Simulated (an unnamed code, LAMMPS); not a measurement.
# Free surface of aqueous N(CH3)4+ and OH-, 6.6 mol of salt per kg of water at 400 K (221 atoms): cost and accuracy of settings, part 2 of 2

One fixed geometry of free surface of aqueous N(CH3)4+ and OH-, 6.6 mol of salt per kg of water at 400 K (221 atoms) is solved on a ladder of settings. A setting counts as converged where the r.m.s. difference of forces stays under 1 % of the r.m.s. force.

unnamed code; Kohn-Sham DFT, PBE+D3(BJ), PAW (set soft_2), plane waves.

The cell: 20 C, 5 N, 149 H and 47 O. The network of contacts between molecules at the start is that of the classical potential that made the cell. The concentration wasn't checked against solubility and may exceed it. Beside vacuum, support functions can miss their usual error bounds without a warning. Sampling is at Γ alone, for a cell whose shortest periodic width is 12 Å.

So far. Step 8 (Another try, on a changed input): The fault in the input: mixing far too strong (scf.mixing.algorithm = "anderson", scf.mixing.beta = 1.5, scf.mixing.ndim = 1 and scf.mixing.preconditioner = "none"). The fix is to take out scf.mixing.algorithm and take out scf.mixing.beta. Step 9 (Another setting: hamiltonian.xc = "pbesol"): Forces differ from the reference by 116 meV/Å r.m.s., 15 % of their size; the gap by +0.061 eV.

## 11. What the reference run shows

With the settings judged, the reference run is read for its physics.

Neighbours are counted within 1.21 Å (H-O), 1.34 Å (H-C), 1.79 Å (C-N).

Length of the force by element and coordination:

| element | coordination | atoms | mean length of the force (eV/Å) | spread | least | most |
| --- | --- | --- | --- | --- | --- | --- |
| C | all | 20 | 2.12 | 1.08 | 0.434 | 4.94 |
| H | all | 149 | 1.10 | 0.556 | 0.224 | 4.61 |
| N | all | 5 | 1.92 | 0.719 | 1.24 | 3.07 |
| O | all | 47 | 0.822 | 0.461 | 0.175 | 2.69 |
| O | 1 | 5 | 1.80 | 0.587 | 0.848 | 2.69 |
| O | 2 | 42 | 0.706 | 0.264 | 0.175 | 1.21 |

Löwdin charges by element and coordination (they lack the spilled electrons, 0.030 e an atom on average):

| element | coordination | atoms | mean charge (e) | spread | least | most |
| --- | --- | --- | --- | --- | --- | --- |
| C | all | 20 | -0.346 | 0.0184 | -0.379 | -0.308 |
| H | all | 149 | 0.316 | 0.0808 | 0.182 | 0.420 |
| N | all | 5 | 0.146 | 0.0059 | 0.138 | 0.154 |
| O | all | 47 | -0.726 | 0.0497 | -0.874 | -0.663 |
| O | 1 | 5 | -0.852 | 0.0222 | -0.874 | -0.819 |
| O | 2 | 42 | -0.711 | 0.0242 | -0.765 | -0.663 |

Density of states as counts of states in windows of 1 eV (from the Fermi level), total and the larger projections:

| from (eV) | to (eV) | total | O p | H s | C p | O s | C s |
| --- | --- | --- | --- | --- | --- | --- | --- |
| -18 | -17 | 8.7 | 0.3 | 1.7 | 0.0 | 6.7 | 0.0 |
| -17 | -16 | 2.0 | 0.1 | 0.4 | 0.0 | 1.6 | 0.0 |
| -16 | -15 | 0.0 | 0.0 | 0.0 | 0.0 | 0.0 | 0.0 |
| -15 | -14 | 5.2 | 0.0 | 1.3 | 0.2 | 0.0 | 2.4 |
| -14 | -13 | 21.2 | 0.0 | 5.5 | 0.8 | 0.0 | 9.8 |
| -13 | -12 | 3.6 | 0.0 | 1.0 | 0.1 | 0.0 | 1.7 |
| -12 | -11 | 1.6 | 0.0 | 0.6 | 0.3 | 0.0 | 0.4 |
| -11 | -10 | 7.5 | 0.0 | 2.9 | 1.5 | 0.0 | 2.0 |
| -10 | -9 | 0.9 | 0.0 | 0.3 | 0.2 | 0.0 | 0.2 |
| -9 | -8 | 29.3 | 11.1 | 7.9 | 6.0 | 0.1 | 0.8 |
| -8 | -7 | 69.3 | 35.9 | 19.3 | 8.0 | 0.2 | 1.1 |
| -7 | -6 | 26.1 | 10.4 | 7.9 | 7.0 | 0.1 | 0.1 |
| -6 | -5 | 29.7 | 4.6 | 8.8 | 13.8 | 0.7 | 0.1 |
| -5 | -4 | 69.7 | 24.7 | 16.7 | 21.2 | 3.3 | 0.1 |
| -4 | -3 | 48.6 | 35.0 | 4.8 | 3.8 | 3.8 | 0.0 |
| -3 | -2 | 37.7 | 34.8 | 0.7 | 0.3 | 1.2 | 0.0 |
| -2 | -1 | 58.7 | 57.2 | 0.4 | 0.2 | 0.1 | 0.1 |
| -1 | 0 | 21.6 | 20.9 | 0.3 | 0.1 | 0.0 | 0.0 |
| 0 | 1 | 1.4 | 1.3 | 0.0 | 0.0 | 0.0 | 0.0 |
| 1 | 2 | 0.0 | 0.0 | 0.0 | 0.0 | 0.0 | 0.0 |
| 2 | 3 | 0.5 | 0.0 | 0.3 | 0.0 | 0.1 | 0.1 |
| 3 | 4 | 5.3 | 0.3 | 2.6 | 0.2 | 0.6 | 0.3 |
| 4 | 5 | 23.6 | 1.2 | 9.0 | 2.8 | 1.5 | 0.9 |

With fixed occupations the program's Fermi level is the highest filled level; weight inside the gap is the broadening of levels at its edges.

Between -22 and -18 eV lie 93 more states.

The levels nearest the highest filled one (over half full), pooled over k-points and spins:

| level less the highest filled one (eV) | occupation |
| --- | --- |
| -0.756 | 2 |
| -0.704 | 2 |
| -0.610 | 2 |
| -0.588 | 2 |
| -0.0858 | 2 |
| 0 | 2 |
| 3.07 | 0 |
| 3.62 | 0 |
| 3.89 | 0 |
| 4.20 | 0 |
| 4.24 | 0 |
| 4.27 | 0 |

Planar average of the electrostatic potential energy along the normal, with the Fermi level as zero, after a running mean with a triangular window 4 Å wide at its base:

| height (Å) | potential energy (eV) |
| --- | --- |
| 0.0 | 5.32 |
| 0.7 | 5.26 |
| 1.5 | 5.20 |
| 2.2 | 5.11 |
| 2.9 | 4.94 |
| 3.8 | 4.59 |
| 4.6 | 4.12 |
| 5.3 | 3.50 |
| 6.0 | 2.79 |
| 6.8 | 2.29 |
| 7.5 | 2.13 |
| 8.2 | 2.20 |
| 9.0 | 2.13 |
| 9.7 | 1.70 |
| 10.6 | 1.09 |
| 11.3 | 0.88 |
| 12.1 | 1.02 |
| 12.8 | 1.11 |
| 13.5 | 1.02 |
| 14.3 | 0.79 |
| 15.0 | 0.97 |
| 15.7 | 1.63 |
| 16.6 | 2.18 |
| 17.4 | 1.80 |
| 18.1 | 1.13 |
| 18.8 | 1.04 |
| 19.6 | 1.88 |
| 20.3 | 3.10 |
| 21.0 | 4.14 |
| 21.8 | 4.76 |
| 22.5 | 5.13 |
| 23.4 | 5.38 |
| 24.1 | 5.45 |
| 24.9 | 5.44 |
| 25.6 | 5.39 |
| 26.3 | 5.33 |

Electrostatic potential energy in the cb plane at fractional x = 0.005, with atoms of H and N and C and O within 0.2 Å of it. With pseudopotentials it is smooth inside the atoms' cores, unlike the true potential.

Ten even steps from '0' (-28 eV) to '9' (4 eV), each cell a mean:
```
9999999999988665789999999999988899999878999862
9999999998887530188999889999998888988316899864
9999999998888764688999878999987248888647899988
9999999999999888889999999999987248887778889999
9999999999999888888889999999987447754678889999
9999999999999887888889999999874346500178889999
9999999999999887889999999999820477732478889999
9999999999999988999999999999975788877788889999
9999999999999999999999999999998888888888889999
9999999999999999999999999999999999999999999999
9999999999999999999999999898988788999999999999
9999999999999999999999999988883268999999999999
9999999999999999999999999999982059998999998999
9999999999999999999999999999960018976788999999
9999999999999999999999999999971028841556999999
9999999999999999999899999999998789876767999999
9999999999999999656469999999999998888999999999
9888888899999995000149997789999998789999999988
9872242378899995000789985269999998889999999988
9881100017899999778999984169999999999999999887
9988852368999999999999988889855799999999998875
9999999999999999999999999999400188999999988885
9999999999999999999999999999500288999999999887
9999999999999888999999999999864789999999999988
```
Columns run along c (16.0 Å, from fractional 0.09 to 0.70 of the cell; values clipped at the 3rd and 97th percentile), rows up along b (11.7 Å). Atoms in or near the plane, at fractional coordinates: H at (0.28, 0.92), H at (0.47, 0.71), H at (0.41, 0.19), O at (0.30, 0.24), H at (0.13, 0.19), H at (0.48, 0.49).

Valence density in the cb plane at fractional x = 0.005, with atoms of H and N and C and O within 0.2 Å of it. It is the smooth field of the valence electrons, not physical close to the nuclei.

Ten steps, logarithmic in the rise over the least value, from '0' (0.0 e/Å³) to '9' (5.7 e/Å³), each cell a mean:
```
0122345542100123211112221000133210124677765200
0133456763101245431101121101256421113555553200
0123345542101355531112354211355431111222221000
0011122221111234321012465322344321100000000000
0000011211122111110013565445654321100000000000
0000012322222100000124665557874311000112211000
0000012322111000000125764446764321000123321000
0000001111000000111113442223443221000123211000
0000000000000011222111111111222221000011110000
0000000000000013443210000000011110000110000000
0000000000000013443211221100000000112221100000
0000000000000011223222454210000001123333100000
0000000000000000101124776321111111123343210000
0000000000000000001136897532344332112232100000
0000000000000000001136897534556642100111000000
0000001122221111111123554323456542100000000100
0000002466653223433211222222233321111100012321
3110113699864224554210011233221110112221235642
5310113699853123564210011234321100112332345653
7421012356531012453223321223321101123456556665
5311011122110001222346753222211011223578866677
3110011001000000011379975311100012223588864455
0001121100000000001368974210000001112467753222
0001233210000001101246653100001000113467764211
```
Columns run along c (16.0 Å, from fractional 0.19 to 0.79 of the cell), rows up along b (11.7 Å). Atoms in or near the plane, at fractional coordinates: H at (0.28, 0.92), N at (0.70, 0.11), C at (0.71, 0.99), H at (0.78, 0.12), H at (0.47, 0.71), H at (0.41, 0.19), O at (0.30, 0.24), H at (0.48, 0.49).

Mean Löwdin charges: C -0.35, H +0.32, N +0.15, O -0.73 e (they miss 1.3 % of the electrons, so they add up to more than the cell's charge). The largest share in the top eV of filled states is O p (98 % of the projected weight), and in the lowest eV of empty states H s (65 % of the projected weight).

## 12. Distances and neighbours

Bonds and neighbours are counted at the geometry of the runs.

Normalised to the volume that the atoms fill. Pair distribution functions g(r), in bins of 0.2 Å:

| r (Å) | total | H-H | H-O | H-C | H-N | O-O | O-C |
| --- | --- | --- | --- | --- | --- | --- | --- |
| 0.90 | 2.35 | 0.00 | 8.00 | 0.42 | 0.00 | 0.00 | 0.00 |
| 1.10 | 4.38 | 0.00 | 7.05 | 19.30 | 0.00 | 0.00 | 0.00 |
| 1.30 | 0.00 | 0.00 | 0.00 | 0.00 | 0.00 | 0.00 | 0.00 |
| 1.50 | 0.46 | 0.09 | 0.00 | 0.00 | 0.00 | 0.00 | 0.00 |
| 1.70 | 1.61 | 2.91 | 1.01 | 0.00 | 0.00 | 0.00 | 0.00 |
| 1.90 | 1.09 | 1.32 | 1.64 | 0.00 | 0.41 | 0.00 | 0.00 |
| 2.10 | 1.02 | 0.66 | 0.52 | 0.00 | 18.85 | 0.00 | 0.00 |
| 2.30 | 0.85 | 1.47 | 0.31 | 0.14 | 1.92 | 0.00 | 0.00 |
| 2.50 | 1.52 | 1.68 | 0.82 | 2.50 | 0.00 | 0.16 | 0.00 |
| 2.70 | 1.46 | 1.41 | 1.04 | 2.70 | 0.00 | 4.17 | 0.00 |
| 2.90 | 1.41 | 1.17 | 1.65 | 1.67 | 0.00 | 4.09 | 0.44 |
| 3.10 | 1.19 | 1.25 | 1.51 | 0.69 | 0.00 | 1.77 | 0.51 |
| 3.30 | 1.46 | 1.18 | 2.00 | 1.99 | 0.00 | 1.40 | 1.15 |
| 3.50 | 1.46 | 1.46 | 1.45 | 1.90 | 0.00 | 1.28 | 2.36 |
| 3.70 | 1.38 | 1.63 | 1.40 | 0.86 | 0.35 | 0.86 | 2.03 |
| 3.90 | 1.11 | 1.14 | 1.11 | 0.93 | 1.25 | 0.98 | 1.81 |
| 4.10 | 1.06 | 1.20 | 1.06 | 0.82 | 0.85 | 0.95 | 0.96 |
| 4.30 | 1.17 | 1.10 | 1.11 | 1.11 | 2.06 | 0.87 | 1.70 |
| 4.50 | 1.21 | 1.23 | 1.13 | 1.00 | 1.95 | 1.21 | 1.29 |
| 4.70 | 1.12 | 1.14 | 1.22 | 0.88 | 1.15 | 0.93 | 1.19 |
| 4.90 | 1.08 | 1.03 | 1.08 | 1.02 | 1.39 | 1.07 | 1.56 |
| 5.10 | 1.15 | 1.15 | 1.15 | 1.23 | 1.22 | 1.10 | 1.30 |
| 5.30 | 1.17 | 1.08 | 1.31 | 1.25 | 1.08 | 1.10 | 1.44 |
| 5.50 | 1.12 | 1.19 | 1.08 | 0.97 | 0.79 | 1.35 | 1.53 |
| 5.70 | 1.11 | 1.06 | 1.21 | 1.16 | 1.12 | 0.76 | 1.67 |
| 5.90 | 1.31 | 1.27 | 1.44 | 1.08 | 1.18 | 1.48 | 1.77 |
| 6.10 | 1.12 | 1.11 | 1.19 | 1.04 | 1.02 | 1.07 | 1.33 |
| 6.30 | 1.16 | 1.13 | 1.22 | 1.24 | 0.84 | 1.08 | 1.20 |

Bonds by pair of elements; cutoffs follow the first minimum of g(r), held within bounds set by covalent radii, and pairs that aren't listed don't count as bonded:

| pair A-B | cutoff (Å) | bonds | mean length (Å) | spread (Å) | shortest (Å) | B about A | A about B |
| --- | --- | --- | --- | --- | --- | --- | --- |
| H-O | 1.21 | 89 | 0.999 | 0.011 | 0.928 | 0.597 | 1.89 |
| H-C | 1.34 | 60 | 1.10 | 0.036 | 0.992 | 0.403 | 3 |
| C-N | 1.79 | 20 | 1.51 | 0.031 | 1.46 | 1 | 4 |

How many atoms have how many bonded neighbours:

| element | mean | 1 | 2 | 4 |
| --- | --- | --- | --- | --- |
| C | 4 | 0 | 0 | 20 |
| H | 1 | 149 | 0 | 0 |
| N | 4 | 0 | 0 | 5 |
| O | 1.89 | 5 | 42 | 0 |

Hydrogen bonds between water molecules (O–O under 3.5 Å, H–O···O angle under 30°):

| hydrogen bonds to other water | molecules |
| --- | --- |
| 0 | 1 |
| 1 | 6 |
| 2 | 19 |
| 3 | 14 |
| 4 | 2 |

With the cutoffs above, all C atoms have 4, all H atoms have 1, all N atoms have 4 and 89 % of O atoms have 2 bonded neighbours. The 42 water molecules hold 2.24 hydrogen bonds each to other water on average, with a mean O–O distance of 2.86 Å.

The surroundings of C69, which bears the longest force, nearest first, numbered as they follow in the input and with coordinates relative to it.

| atom | x | y | z | distance (Å) | bonds | Löwdin charge (e) | Fx | Fy | Fz (eV/Å) |
| --- | --- | --- | --- | --- | --- | --- | --- | --- | --- |
| C69 | 0.00 | 0.00 | 0.00 | 0.00 | 4 | -0.37 | -0.94 | 3.26 | -3.59 |
| H74 | 0.07 | -0.37 | 0.92 | 0.99 | 1 | 0.25 | 0.73 | -2.52 | 3.80 |
| H75 | -0.57 | -0.57 | -0.73 | 1.08 | 1 | 0.24 | 0.02 | -0.30 | 0.09 |
| H76 | -0.54 | 0.94 | 0.23 | 1.11 | 1 | 0.21 | 0.09 | -0.07 | -0.69 |
| N70 | 1.34 | 0.38 | -0.55 | 1.50 | 4 | 0.15 | 0.84 | 1.11 | -0.25 |
| C71 | 2.20 | -0.81 | -0.56 | 2.41 | 4 | -0.31 | 2.25 | -0.52 | 0.86 |
| C73 | 2.01 | 1.35 | 0.38 | 2.45 | 4 | -0.33 | -1.23 | 2.25 | 0.49 |
| H77 | 2.08 | -1.23 | 0.51 | 2.46 | 1 | 0.18 | 0.41 | 0.14 | -1.70 |
| C72 | 1.21 | 1.01 | -1.95 | 2.51 | 4 | -0.37 | -3.16 | -0.81 | 0.95 |
| H84 | 1.21 | 2.15 | 0.58 | 2.54 | 1 | 0.19 | 1.07 | -1.04 | 0.09 |
| H79 | 1.81 | -1.47 | -1.32 | 2.68 | 1 | 0.23 | 0.02 | -0.62 | -0.02 |
| H82 | 0.68 | 0.29 | -2.60 | 2.70 | 1 | 0.23 | 0.14 | 0.13 | 0.30 |
| H81 | 0.59 | 1.94 | -1.90 | 2.78 | 1 | 0.21 | 0.43 | -0.54 | 0.30 |
| H83 | 2.30 | 0.87 | 1.36 | 2.81 | 1 | 0.22 | -0.11 | 0.38 | -1.01 |

The column of bonds counts only the pairs H-O within 1.21 Å, H-C within 1.34 Å, C-N within 1.79 Å; other neighbours, such as metal atoms beside each other in a compound, aren't counted, and periodic images can show an atom twice.

## 13. Summary of results

```yaml
free_energy_per_atom: -162.8907 eV/atom
r_m_s_force_component: 0.7798 eV/Å
spacing_of_highest_filled_and_lowest_empty_level: 3.069 eV
wall_time_of_the_6_dft_runs: 4.7 min
```

No finished run tests a higher cutoff or a denser k-mesh on its own, so convergence there is open. Of the numerical variants, support functions medium (1.3 %) and cutoff 300 eV (5.4 %) lie over 1 %. Among the changes of functional, dispersion, potentials or spin set against this reference that can be judged, functional r2SCAN+D3(BJ) (500 eV) moves the forces most, by 222 meV/Å r.m.s. (28 %). Left aside here: hamiltonian.xc = "pbesol" (116 meV/Å). At 221 atoms the run with support functions medium takes roughly 4.3 times the time of plane waves (whose run also made extra analyses, so the like-for-like ratio is larger), in 15 SCF cycles against 9. In energy the support functions at preset levels lie below plane waves at 420 eV. Their grid holds more waves than that cutoff, so part of the difference is likely the reference's own basis error.

The highest filled and lowest empty levels differ by 3.07 eV (at Γ alone); a semilocal functional tends to put such gaps too low. With the cutoffs above, all C atoms have 4, all H atoms have 1, all N atoms have 4 and 89 % of O atoms have 2 bonded neighbours. The 42 water molecules hold 2.24 hydrogen bonds each to other water on average, with a mean O–O distance of 2.86 Å.

What to keep in mind: The force components of 0.78 eV/Å r.m.s. hold both thermal displacement and the mismatch between the potential that made the cell and DFT, above all in bond lengths inside molecules.

Measured cost of this study's runs, whether or not they are used above (H149C20N5O47, 221 atoms), on shared hosts:

| program | run | level | k-mesh | cutoff | hardware | wall time |
| --- | --- | --- | --- | --- | --- | --- |
| unnamed code | SCF and DOS | PBE+D3(BJ) | 1×1×1 | 420 eV | 8 threads of Intel Xeon Platinum 8488C (Sapphire Rapids) | 30 s |
| unnamed code | SCF and DOS | PBE+D3(BJ), medium-accuracy support functions | 1×1×1 | 464 eV | 8 threads of Intel Xeon Platinum 8488C (Sapphire Rapids) | 2.1 min |
| unnamed code | SCF and DOS | PBE | 1×1×1 | 420 eV | 8 threads of Intel Xeon Platinum 8488C (Sapphire Rapids) | 25 s |
| unnamed code | SCF and DOS (altered settings) | PBE+D3(BJ) | 1×1×1 | 300 eV | 8 threads of Intel Xeon Platinum 8488C (Sapphire Rapids) | 16 s |
| unnamed code | SCF and DOS | r2SCAN+D3(BJ) | 1×1×1 | 500 eV | 8 threads of Intel Xeon Platinum 8488C (Sapphire Rapids) | 56 s |
| unnamed code | SCF and DOS | PBEsol+D3(BJ) | 1×1×1 | 420 eV | 8 threads of Intel Xeon Platinum 8488C (Sapphire Rapids) | 28 s |

[Logs are printed without paths, hosts, clocks, repeated set-up lines and the standing remarks that a program may print on its own settings, such as how far it seeks lower states.]

[Hosts, paths, dates, database ids (printed as entryN), source tags and the programs' standing remarks are cut or masked in the printed files.]
